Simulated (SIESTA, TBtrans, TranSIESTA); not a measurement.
# Green-function transport: Pt chain with one Ti atom in line (relaxed at zero bias, lead layers held), part 4 of 6

Aim: the current through Pt chain with one Ti atom in line (relaxed at zero bias, lead layers held) as the bias grows, with the potential solved under bias. The current runs along the third cell vector; the first and last atoms are layers of the leads.

SIESTA 5.4.2, TranSIESTA 5.4.2 and TBtrans 5.4.2; LDA, numerical atomic orbitals (DZP), PseudoDojo norm-conserving files converted to PSML; Green functions with half-infinite leads (the session's first sound run).

So far, transmission at the Fermi level: step 5 (T(E) at 0 V, case first run) 1.34. Also open channels of the lead: step 5 4.00.

**6. Self-consistent junction under bias, bias 0.25 V**

This step: LDA, numerical atomic orbitals (DZP), PseudoDojo norm-conserving files converted to PSML; open system by non-equilibrium Green functions (TranSIESTA 5.4.2).

The lower lead's level is set to +0.125 eV and the upper one's to -0.125 eV. The run starts from the density of the voltage before, since a large jump in bias often fails to converge.

Input file DEV.fdf:

```
SystemLabel DEV
NumberOfAtoms 13
NumberOfSpecies 2
%block ChemicalSpeciesLabel
  1 78 Pt
  2 22 Ti
%endblock ChemicalSpeciesLabel
LatticeConstant 1.0 Ang
%block LatticeVectors
  9.000000 0.000000 0.000000
  0.000000 9.000000 0.000000
  0.000000 0.000000 30.966800
%endblock LatticeVectors
AtomicCoordinatesFormat Ang
%block AtomicCoordinatesAndAtomicSpecies
  4.500000 4.500000 1.200000 1
  4.500000 4.500000 3.600000 1
  4.500000 4.500000 6.000000 1
  4.500000 4.500000 8.400000 1
  4.500000 4.500000 10.782369 1
  4.500000 4.500000 13.320309 1
  4.500000 4.500000 15.483402 2
  4.500000 4.500000 17.646492 1
  4.500000 4.500000 20.184428 1
  4.500000 4.500000 22.566800 1
  4.500000 4.500000 24.966800 1
  4.500000 4.500000 27.366800 1
  4.500000 4.500000 29.766800 1
%endblock AtomicCoordinatesAndAtomicSpecies
XC.Functional LDA
XC.Authors PW92
PAO.BasisSize DZP
PAO.EnergyShift 0.01 Ry
PAO.SplitNorm 0.15
Mesh.Cutoff 300 Ry
ElectronicTemperature 300 K
Spin non-polarized
MaxSCFIterations 120
SCF.MustConverge true
SCF.DM.Tolerance 0.002
SCF.H.Tolerance 0.03 eV
TS.SCF.DM.Tolerance 0.0001
TS.SCF.H.Tolerance 3.675e-04 Ry
SCF.Mixer.Method Pulay
SCF.Mixer.Weight 0.1
SCF.Mixer.History 4
WriteMullikenPop 1
%block kgrid.MonkhorstPack
  1 0 0 0.0
  0 1 0 0.0
  0 0 5 0.0
%endblock kgrid.MonkhorstPack
%block TS.Elecs
  Left
  Right
%endblock TS.Elecs
%block TS.Elec.Left
  HS ELEC.TSHS
  DM-init bulk
  chemical-potential Left
  semi-inf-direction -A3
  electrode-position 1
  bulk true
  Eta 0.0001 eV
  Out-of-core true
  tbt.Out-of-core false
%endblock TS.Elec.Left
%block TS.Elec.Right
  HS ELEC.TSHS
  DM-init bulk
  chemical-potential Right
  semi-inf-direction +A3
  electrode-position end -1
  bulk true
  Eta 0.0001 eV
  Out-of-core true
  tbt.Out-of-core false
%endblock TS.Elec.Right
%block TS.ChemPots
  Left
  Right
%endblock TS.ChemPots
%block TS.ChemPot.Left
  mu V/2
  contour.eq
    begin
      C-Left
      T-Left
    end
%endblock TS.ChemPot.Left
%block TS.Contour.C-Left
  part circle
  from -120.0 eV + V/2 to -10 kT + V/2
  points 40
  method g-legendre
%endblock TS.Contour.C-Left
%block TS.Contour.T-Left
  part tail
  from prev to inf
  points 10
  method g-fermi
%endblock TS.Contour.T-Left
%block TS.ChemPot.Right
  mu -V/2
  contour.eq
    begin
      C-Right
      T-Right
    end
%endblock TS.ChemPot.Right
%block TS.Contour.C-Right
  part circle
  from -120.0 eV - V/2 to -10 kT - V/2
  points 40
  method g-legendre
%endblock TS.Contour.C-Right
%block TS.Contour.T-Right
  part tail
  from prev to inf
  points 10
  method g-fermi
%endblock TS.Contour.T-Right
TS.Elecs.Neglect.Principal true
TS.Contours.Eq.Pole 2.5 eV
%block TS.Contours.nEq
  neq
%endblock TS.Contours.nEq
%block TS.Contour.nEq.neq
  part line
  from -|V|/2 - 5 kT to |V|/2 + 5 kT
  delta 0.02 eV
  method mid-rule
%endblock TS.Contour.nEq.neq
SaveElectrostaticPotential true
DM.UseSaveDM true
SolutionMethod transiesta
TS.Voltage 0.25 eV
TS.SCF.dQ.Converge false
TS.Contours.nEq.Eta 0.005 eV
```

On the command line:

```
$ OMP_NUM_THREADS=1 mpirun -n 4 siesta DEV.fdf > main.scf0.25.out
```

Output:

```text
[set-up: chosen lines alone; mixer, timer, moment and ruler lines and repeats of a warning are left out throughout]
                           *  WELCOME TO SIESTA  *
reinit: Reading from file DEV.fdf
reinit: System Label: DEV
Semicore shell(s) with  8 electrons included in the valence for Pt
Semicore shell(s) with  8 electrons included in the valence for Ti
# WARNING: This information might be incomplete!
siesta: System type = chain
initatomlists: Number of atoms, orbitals, and projectors:     13   247   402
redata: Spin configuration                          = none
redata: Mesh Cutoff                                 =   300.0000 Ry
redata: Max. number of SCF Iter                     =      120
Total number of electrons:   228.000000
siesta: k-grid: Number of k-points = 3
ts: Voltage                                         =    0.2500 Volts
ts: Electronic temperature                          =  300.000000 K
ts: Solution method                                 =    BTD
ts:           >> Electrodes <<
ts: >> Left
ts:   Semi-infinite direction for electrode         = negative wrt. E3
ts:   Chemical shift                                =    0.125000 eV
ts:   Electronic temperature                        =  300.000000 K
ts:   Bulk H, S in electrode region                 =    T
ts: >> Right
ts:   Semi-infinite direction for electrode         = positive wrt. E3
ts:   Chemical shift                                =   -0.125000 eV
ts:   Electronic temperature                        =  300.000000 K
ts:   Bulk H, S in electrode region                 =    T
ts:            >> Residual contour <<
ts:    Number of poles                              =   16
ts:    Number of poles                              =   16
ts:          >> Equilibrium contour <<
ts:         >> non-Equilibrium contour <<
 Left principal cell is perfect!
 Right principal cell is perfect!
Attempting to read DM, EDM from TSDE file... Succeeded...
                     *  WELCOME TO TRANSIESTA  *
InitMesh: MESH = 96 x 96 x 324 = 2985984
InitMesh: Mesh cutoff (required, used) =   300.000   302.552 Ry
[...]
transiesta: Charge distribution, target =    228.00000
Total charge                  [Q]  :    227.96843
Device                        [D]  :     83.17964
Left                          [E1] :    71.24045
Left                 / device [C1] :     0.77417
Right                         [E2] :    71.24045
Right                / device [C2] :     0.77417
Other                         [O]  :      0.75955
Excess charge                [dQ]  : -3.15735E-02
ts-q:         D        E1        C1        E2        C2         dQ
ts-q:    83.177    71.240     0.767    71.240     0.774 -0.417E-01
[...]
iscf     Eharris(eV)        E_KS(eV)     FreeEng(eV)     dDmax    Ef(eV) dHmax(eV)
ts-scf:    1   -54052.536619   -54053.252610   -54053.252610  0.117354 -5.485564  2.463932
ts-q:    83.042    71.240     0.783    71.240     0.765 -0.169E+00
ts-scf:    2   -54044.338246   -54050.766357   -54050.766357  0.243949 -5.485564  8.389369
ts-q:    83.368    71.240     0.765    71.240     0.773  0.146E+00
ts-scf:    3   -54056.154293   -54054.761083   -54054.761083  0.204536 -5.485564  1.829779
ts-q:    83.238    71.240     0.768    71.240     0.775  0.215E-01
ts-scf:    4   -54053.130603   -54053.975560   -54053.975560  0.033138 -5.485564  0.819903
ts-q:    83.181    71.240     0.770    71.240     0.776 -0.319E-01
ts-scf:    5   -54053.271502   -54053.636535   -54053.636535  0.022200 -5.485564  0.048642
ts-q:    83.182    71.240     0.770    71.240     0.777 -0.309E-01
ts-scf:    6   -54053.669502   -54053.652851   -54053.652851  0.002240 -5.485564  0.027943
ts-q:    83.180    71.240     0.770    71.240     0.777 -0.325E-01
ts-scf:    7   -54053.639639   -54053.646471   -54053.646471  0.001527 -5.485564  0.018539
ts-q:    83.181    71.240     0.770    71.240     0.777 -0.316E-01
ts-scf:    8   -54053.666254   -54053.656228   -54053.656228  0.000856 -5.485564  0.008224
ts-q:    83.181    71.240     0.771    71.240     0.777 -0.314E-01
ts-scf:    9   -54053.661419   -54053.658787   -54053.658787  0.000829 -5.485564  0.007650
ts-q:    83.180    71.240     0.771    71.240     0.777 -0.319E-01
ts-scf:   10   -54053.647706   -54053.653337   -54053.653337  0.000797 -5.485564  0.009143
ts-q:    83.181    71.240     0.771    71.240     0.777 -0.311E-01
ts-scf:   11   -54053.665615   -54053.659335   -54053.659335  0.000806 -5.485564  0.006339
ts-q:    83.181    71.240     0.771    71.240     0.777 -0.314E-01
ts-scf:   12   -54053.653831   -54053.656629   -54053.656629  0.000115 -5.485564  0.004998
ts-q:    83.181    71.240     0.771    71.240     0.777 -0.314E-01
ts-scf:   13   -54053.654621   -54053.655625   -54053.655625  0.000205 -5.485564  0.002744
ts-q:    83.181    71.240     0.771    71.240     0.777 -0.315E-01
ts-scf:   14   -54053.652390   -54053.654024   -54053.654024  0.000129 -5.485564  0.001433
ts-q:    83.181    71.240     0.771    71.240     0.777 -0.315E-01
ts-scf:   15   -54053.651549   -54053.652796   -54053.652796  0.000159 -5.485564  0.000680
ts-q:    83.181    71.240     0.771    71.240     0.777 -0.315E-01
ts-scf:   16   -54053.653884   -54053.653336   -54053.653336  0.000047 -5.485564  0.000378
SCF Convergence by DM+H criterion
max |DM_out - DM_in|         :     0.0000471554
max |H_out - H_in|      (eV) :     0.0003782805
     Q(TS) - Q(dev)          :    -0.0315048727
SCF cycle converged after 16 iterations
[...]
siesta: E_KS(eV) =           -44219.0651
[...]
Max    1.033830    constrained
[...]
Max    1.033830    constrained
[...]
transiesta: Charge distribution, target =    228.00000
Total charge                  [Q]  :    227.96850
Device                        [D]  :     83.18085
Left                          [E1] :    71.24045
Left                 / device [C1] :     0.77060
Right                         [E2] :    71.24045
Right                / device [C2] :     0.77660
Other                         [O]  :      0.75955
Excess charge                [dQ]  : -3.15049E-02
[...]
siesta: Final energy (eV):
siesta:  Band Struct. =   -7841.949585
siesta:       Kinetic =   12863.866930
siesta:       Hartree =   32241.554694
siesta:         Edftu =       0.000000
siesta:       Eso     =       0.000000
siesta:    Ext. field =       0.000000
siesta:         Exch. =   -7280.174626
siesta:         Corr. =    -642.255449
siesta:     Bulk bias =       0.000000
siesta:   Exch.-corr. =   -7922.430075
siesta:  Ion-electron =  -79398.139900
siesta:       Ion-ion =   -2003.916753
siesta:       Ekinion =       0.000000
siesta: D3 dispersion =       0.000000
siesta:         Total =  -44219.065105
ts:         E-dN  =       1.957516
ts:     Band Stru =   -2887.332158
ts:       Kinetic =    4730.470521
ts:      Ion-elec =  -81099.331723
ts:         Total =  -54053.653336
siesta:         Fermi =      -5.485564
siesta: Atomic forces (eV/Ang):
siesta:      1    0.000000    0.000000   -0.103292
siesta:      2   -0.000000    0.000000    0.002159
siesta:      3    0.000000   -0.000000    0.116958
siesta:      4   -0.000000   -0.000000    0.535382
siesta:      5    0.000000   -0.000000   -1.033830
siesta:      6   -0.000000   -0.000000    0.016346
siesta:      7    0.000000    0.000000   -0.187393
siesta:      8    0.000000   -0.000000    0.070155
siesta:      9   -0.000000    0.000000    0.880722
siesta:     10    0.000000    0.000000   -0.218967
siesta:     11   -0.000000   -0.000000   -0.061733
siesta:     12    0.000000   -0.000000    0.007146
siesta:     13   -0.000000   -0.000000   -0.106105
siesta: ----------------------------------------
siesta:    Tot    0.000000   -0.000000   -0.082451
[...]
WARNING: BASIS_ENTHALPY and BASIS_HARRIS_ENTHALPY files are deprecated. They will be removed in future releases.
[...]
Mulliken Atomic Populations:
Atom #   charge [q] valence [e]  Species
     1    -0.000000   18.000000  Pt
     2    -0.000000   18.000000  Pt
     3    -0.000536   18.000536  Pt
     4    -0.004987   18.004987  Pt
     5    -0.082498   18.082498  Pt
     6     0.188222   17.811778  Pt
     7    -0.170719   12.170719  Ti
     8     0.175721   17.824279  Pt
     9    -0.065175   18.065175  Pt
    10    -0.008159   18.008159  Pt
    11    -0.000364   18.000364  Pt
    12     0.000000   18.000000  Pt
    13     0.000000   18.000000  Pt
--------------------
 Total     0.031505
[...]
dhscf: Vacuum level (max, mean) =    0.277697   -0.078597 eV
[...]
Job completed
Job completed
```

Run time: 9.8 s. Hardware: 4 MPI ranks of Arm Neoverse V2, shared host; peak memory 1 GiB.

This step gave:

| Quantity | Value |
| --- | --- |
| excess charge of the open region | -0.0315 e |

Electrostatic, mean over the points within 1.5 Å of the atoms' projections. Potential energy less that at 0 V, bias 0.25 V against z:

z (Å), potential energy less that at 0 V, bias 0.25 V (eV) and a bar from the least value:
```
        0      0.125 ##############################
        1      0.121 ##############################
        2      0.118 #############################
        3      0.114 #############################
        4      0.110 ############################
        5      0.107 ############################
        6      0.104 ###########################
        7      0.102 ###########################
        8      0.101 ###########################
        9      0.106 ############################
       10      0.112 ############################
       11      0.114 #############################
       12      0.052 #####################
       13      0.011 ################
       14      0.028 ##################
       15      0.023 ##################
       16     -0.019 #############
       17     -0.023 ############
       18     -0.006 ##############
       19     -0.054 ########
       20     -0.100 ###
       21     -0.112 #
       22     -0.108 ##
       23     -0.102 ##
       24     -0.102 ##
       25     -0.105 ##
       26     -0.108 ##
       27     -0.111 #
       28     -0.115 #
       29     -0.118 
       30     -0.122
```

The open region is not held to a fixed charge; it ends 0.032 electron under neutrality, which can shift levels.

**7. Transmission and current under bias, bias 0.25 V**

This step: LDA, numerical atomic orbitals (DZP), PseudoDojo norm-conserving files converted to PSML; open system by non-equilibrium Green functions (TBtrans 5.4.2).

The transmission is formed anew from the Hamiltonian under bias, and the current is its integral weighted by the difference of the leads' Fermi functions.

Input file TBT.fdf:

```
TS.Voltage 0.25 eV
%block TBT.k
  1 0 0 0.0
  0 1 0 0.0
  0 0 1 0.0
%endblock TBT.k
%block TBT.Contour.line
  from -2.0125 eV to 2.0125 eV
  delta 0.025 eV
  method mid-rule
%endblock TBT.Contour.line
TBT.T.Bulk true
TBT.DOS.Gf true
TBT.T.Eig 3
TBT.Elecs.Eta 0.0001 eV
TBT.DOS.A true
TBT.Current.Orb true
%include DEV.fdf
```

On the command line:

```
$ OMP_NUM_THREADS=1 mpirun -n 4 tbtrans TBT.fdf > main.tbt0.25.out
```

Output:

```text
[set-up: chosen lines alone; mixer, timer, moment and ruler lines and repeats of a warning are left out throughout]
                           *  WELCOME TO TBtrans  *
reinit: Reading from file TBT.fdf
reinit: System Label: DEV
tbt: Number of transport k-points = 1
tbt: Electronic temperature (reference)             =  300.0000 K
tbt: Voltage                                        =    0.2500 Volts
tbt:           >> Electrodes <<
tbt: >> Left
tbt:   Chemical shift                               =    0.125000 eV
tbt:   Electronic temperature                       =  300.000000 K
tbt:   Electrode self-energy imaginary Eta          =  0.1000E-03 eV
tbt: >> Right
tbt:   Chemical shift                               =   -0.125000 eV
tbt:   Electronic temperature                       =  300.000000 K
tbt:   Electrode self-energy imaginary Eta          =  0.1000E-03 eV
ts:              >> TBtrans contour <<
 Left principal cell is perfect!
 Right principal cell is perfect!
Region (5): [A]-device
  [ 5 -- 9 ]
  [ 1 -- 4 ]
  [ 5 -- 7 ]
  [ 10 -- 13 ]
  [ 7 -- 9 ]
Region (3): [TRI] device region
tbt: [memory] sum of electrode and sparse: 1.105 MB
tbt: Estimated file size of DEV.TBT.nc: 4.598 MB
[...]
Currents (ensure entire Fermi function window):
Left -> Right, V [V] / I [A]: 0.250000     V / 0.128779E-04 A
Left -> Right, V [V] / P [W]: 0.250000     V / -.160302E-05 W
```

Elapsed: 2.4 s, on 4 MPI ranks; peak memory 0.19 GiB.

This step gave:

```
transmission at the Fermi level : 1.335
current                         : 2.58e-5 A, both spins
```

One spin; bias 0.25 V. Transmission against energy, zero at the mean Fermi level:

```
energy (eV)  transmission
     -2.000          1.11
     -1.900         0.656
     -1.800         0.699
     -1.700         0.662
     -1.600         0.756
     -1.500          1.12
     -1.450          1.25
     -1.400          1.23
     -1.300          1.18
     -1.200          1.15
     -1.100          1.14
     -1.000          1.14
     -0.900          1.15
     -0.800          1.16
     -0.700          1.18
     -0.600          1.20
     -0.500          1.22
     -0.400          1.24
     -0.300          1.27
     -0.200          1.29
     -0.100          1.32
      0.000          1.33
      0.075          1.34
      0.100          1.34
      0.200          1.30
      0.300          1.21
      0.400          1.17
      0.500          1.08
      0.600         0.937
      0.700         0.841
      0.800         0.850
      0.900         0.857
      1.000         0.864
      1.100         0.871
      1.200         0.878
      1.300         0.888
      1.375         0.966
      1.400         0.832
      1.500         0.881
      1.600         0.889
      1.700         0.895
      1.800         0.900
      1.900         0.905
      2.000         0.910
```

The current is 25.8 μA for both spins, so I/V is 1.33 G0. TBtrans prints one spin, half of that. By hand: Landauer's sum over the window from -0.125 to 0.125 eV: T at five even points is 1.31, 1.32, 1.33, 1.34, 1.34, Simpson's rule gives a mean of 1.33, and I ≈ 77.48 µS × 1.33 × 0.25 V = 25.8 μA, with sharp Fermi edges.

**8. The open system under bias, bias 0.5 V**

This step: LDA, numerical atomic orbitals (DZP), PseudoDojo norm-conserving files converted to PSML; open system by non-equilibrium Green functions (TranSIESTA 5.4.2).

The bias moves on to 0.5 V from the last converged density.

DEV.fdf: that of step 6 with these lines changed.

```diff
@@ -136,3 +136,3 @@
 SolutionMethod transiesta
-TS.Voltage 0.25 eV
+TS.Voltage 0.5 eV
 TS.SCF.dQ.Converge false
```

On the command line:

```
$ OMP_NUM_THREADS=1 mpirun -n 4 siesta DEV.fdf > main.scf0.5.out
```

Output:

```text
[...]
initatomlists: Number of atoms, orbitals, and projectors:     13   247   402
siesta: k-grid: Number of k-points = 3
ts: Voltage                                         =    0.5000 Volts
Attempting to read DM, EDM from TSDE file... Succeeded...
InitMesh: MESH = 96 x 96 x 324 = 2985984
[...]
iscf     Eharris(eV)        E_KS(eV)     FreeEng(eV)     dDmax    Ef(eV) dHmax(eV)
[...]
ts-scf:   11   -54053.612491   -54053.612168   -54053.612168  0.000661 -5.485564  0.003683
ts-q:    83.187    71.240     0.765    71.240     0.776 -0.314E-01
[...]
ts-q:    83.187    71.240     0.765    71.240     0.776 -0.314E-01
ts-scf:   14   -54053.608579   -54053.608062   -54053.608062  0.000073 -5.485564  0.001184
[...]
SCF Convergence by DM+H criterion
max |DM_out - DM_in|         :     0.0000733660
max |H_out - H_in|      (eV) :     0.0011835466
     Q(TS) - Q(dev)          :    -0.0314425171
SCF cycle converged after 14 iterations
Total charge                  [Q]  :    227.96856
Excess charge                [dQ]  : -3.14425E-02
siesta:         Total =  -44219.019830
siesta:         Fermi =      -5.485564
dhscf: Vacuum level (max, mean) =    0.402694   -0.076318 eV
Job completed
```

It took 9.4 s on 4 MPI ranks; peak memory 1 GiB.

Electrostatic, mean over the points within 1.5 Å of the atoms' projections. Potential energy less that at 0 V, bias 0.5 V against z:

```
z (Å)  potential energy less that at 0 V, bias 0.5 V (eV)
    0                                               0.250
    1                                               0.242
    2                                               0.235
    3                                               0.228
    4                                               0.220
    5                                               0.213
    6                                               0.207
    7                                               0.203
    8                                               0.201
    9                                               0.210
   10                                               0.223
   11                                               0.228
   12                                               0.105
   13                                              0.0295
   14                                              0.0625
   15                                              0.0556
   16                                             -0.0292
   17                                             -0.0404
   18                                            -0.00495
   19                                              -0.103
   20                                              -0.202
   21                                              -0.226
   22                                              -0.219
   23                                              -0.207
   24                                              -0.206
   25                                              -0.210
   26                                              -0.215
   27                                              -0.222
   28                                              -0.229
   29                                              -0.237
   30                                              -0.244
```

The open region is not held to a fixed charge; it ends 0.031 electron under neutrality, which can shift levels.

(Continued in part 5 of 6.)

[Logs are printed without paths, hosts, clocks, repeated set-up lines and the standing remarks that a program may print on its own settings, such as how far it seeks lower states.]

[Hosts, paths, dates, database ids (printed as entryN), source tags and the programs' standing remarks are cut or masked in the printed files.]

[The hand estimate by Mott's formula is printed only where it lies within 25 % of the full integral.]
